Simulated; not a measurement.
A series of runs on C3N (honeycomb, ordered).

The cell holds 8 atoms: 2 N and 6 C. Its edges and angles: a = 4.859 Å, b = 4.859 Å, c = 23.200 Å, α = 90.0°, β = 90.0°, γ = 120.0°. Vacuum lies along c.

```xyz
8
Lattice="4.8594 0.0000 0.0000 -2.4297 4.2084 0.0000 0.0000 0.0000 23.2000" Properties=species:S:1:pos:R:3
N     0.0000    2.8056   11.6000
N     2.4297    1.4028   11.6000
C     0.0000    1.4027   11.6000
C     1.2147    0.7013   11.6000
C    -1.2150    3.5071   11.6000
C     3.6447    0.7013   11.6000
C     1.2150    3.5071   11.6000
C     2.4297    2.8057   11.6000
```

The structure was relaxed with PBE. The runs that relaxed it are not among those shown.

G0W0 on PBE, 3×3×1 mesh, PAW set soft_1 files, bands and screening cutoff raised together. Program: an electronic-structure code.

```csv
run,1000 / bands,G0W0 gap (eV)
"614 bands, 67.5 eV",1.629,1.116
"168 bands, 27 eV",5.952,1.161
"70 bands, 13.5 eV",14.29,1.251
```

Fit the values against 1000 / bands by a straight line and predict the withheld run, 342 bands, 45 eV (1000 / bands = 2.924). How good is the prediction?

Least squares: the means are x = 7.289 and y = 1.176 eV; Σ(x − x̄)(y − ȳ) = 0.8822 and Σ(x − x̄)² = 82.78, so the slope is 0.01066.

G0W0: 1.098 +0.01066 x eV, with an r.m.s. residual of 0.001 eV. It predicts 1.130 eV; the run gave 1.104 eV, a miss of −0.026 eV, 18 % of the range of the series. The form is too simple for this series.

With all rows in place the slope between neighbours lies between -0.009323 and +0.01876, so the series is no line and its intercept is not to be trusted.

Limits: not at the basis limit; coarse mesh for a sheet.

[Paths, hosts, dates, memory and timing lines, banners, echoed tables and standing remarks are left out of the program output.]

Measured cost of this study's runs, whether or not they are used above (G0W0, PBE, C3N, 8 atoms, k-mesh 3×3×1, cutoff 420 eV, contour deformation), all on 4 threads of Arm Neoverse V1, shared host:

| empty bands | screening cutoff | wall time |
| --- | --- | --- |
| 325 | 45 eV | 29 s |
| 151 | 27 eV | 10 s |
| 53 | 13.5 eV | 5.1 s |
| 597 | 67.5 eV | 79 s |

[Logs are printed without paths, hosts, clocks, repeated set-up lines and the standing remarks that a program may print on its own settings, such as how far it seeks lower states.]

[Runs of the session that timed out or met a known fault of the program may be left out.]

[Cells called generated may have been cut or substituted from an entry of the Crystallography Open Database or the Materials Project.]

[Hosts, paths, dates, database ids (printed as entryN), source tags and the programs' standing remarks are cut or masked in the printed files.]
